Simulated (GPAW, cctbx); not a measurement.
# AgCl: what bonding does to one electron reflection, worked out

AgCl, Fm-3m (no. 225), a = 5.6131 Å, b = 5.6131 Å, c = 5.6131 Å, α = 90.00°, β = 90.00°, γ = 90.00°.

```csv
atom,mult.,x,y,z
Ag1,4,0,0,0
Cl1,4,1/2,0,0
```

The structure was built from the rock-salt structure type, with a starting volume within about 10 % of a database entry's, and then relaxed; it need not be the stable form.

A DFT run (GPAW, PBE, 450 eV, 6×6×6 k-points, Fermi–Dirac width 0.05 eV) gives the static X-ray structure factor of 111 as 108.937 e for the conventional cell; superposed free atoms give 109.568 e. **Problem.** Find the Fourier component V of the crystal potential and the two-beam extinction distance at 300 kV in both cases.

### 1. Geometry

The cell volume is Ω = 176.85 Å³ and d(111) = 3.2407 Å, so g = 1/d = 0.3086 Å⁻¹.

### 2. The nuclei

Electrons feel nuclei as well as electrons, so the nuclear charges are summed with the same phases.

Phase sums Σ exp(2πi h·x), turned so that the total is real and positive: Ag +4.000, Cl -4.000. Then F_Z = 47 × (+4.000) + 17 × (-4.000) = 120.00 e. The electron term has the same sign for this reflection.

### 3. Mott–Bethe

Poisson's equation, term by term, gives V = (e/4πε₀)(F_Z − F)/(πΩg²), with e/4πε₀ = 14.3996 V Å.

The prefactor is 14.3996 × 3.2407²/(π × 176.85) = 0.27219 V per electron. Free atoms: (120.00 − 109.568) × 0.27219 = 2.839 V. Crystal: (120.00 − 108.937) × 0.27219 = 3.011 V. F changes by -0.58 % and V by +6.0 %: the same 0.63 e is measured against F_Z − F = 10.4 e in place of F = 109.6 e.

### 4. Extinction distance

In the two-beam case ξ = 1/(λU) with U = 2γm₀eV/h², that is ξ = 150.41 V Å²/(γλV).

At 300 kV, λ = 0.01969 Å and γ = 1.5871. Free atoms: ξ = 1695 Å. Crystal: ξ = 1599 Å. The thickness fringes go as sin²(πt/ξ), so the two patterns slip by a quarter of a period when t|1/ξ₁ − 1/ξ₀| = 1/4, at t ≈ 701 nm. Thermal motion, absorption and many-beam coupling, left out here, change a real pattern.

### 5. Answer

V(111) is 3.01 V against 2.84 V, and ξ is 1599 against 1695 Å. Limits: static atoms, two beams.

Measured cost of the runs behind these results (AgCl), all on 1 thread of Intel Xeon at 2.80GHz (Skylake/Cascade Lake), shared host:

| program | run | level | atoms | k-mesh | cutoff | wall time |
| --- | --- | --- | --- | --- | --- | --- |
| GPAW | relaxation | PBE | 2 | 4×4×4 | 570 eV | 21 s |
| GPAW | SCF and density | PBE | 2 | 6×6×6 | 450 eV | 12 s |
| cctbx | structure factors | – | – | – | – | 0.5 s |

Each time is that of one step. Some steps read the files of earlier runs, which need not all be listed here.

[Outputs are excerpts: Python notices, other lines and further rows are left out; steps that failed or that the build refused (PBEsol, TPSS) are not shown.]

[Logs are printed without paths, hosts, clocks, repeated set-up lines and the standing remarks that a program may print on its own settings, such as how far it seeks lower states.]
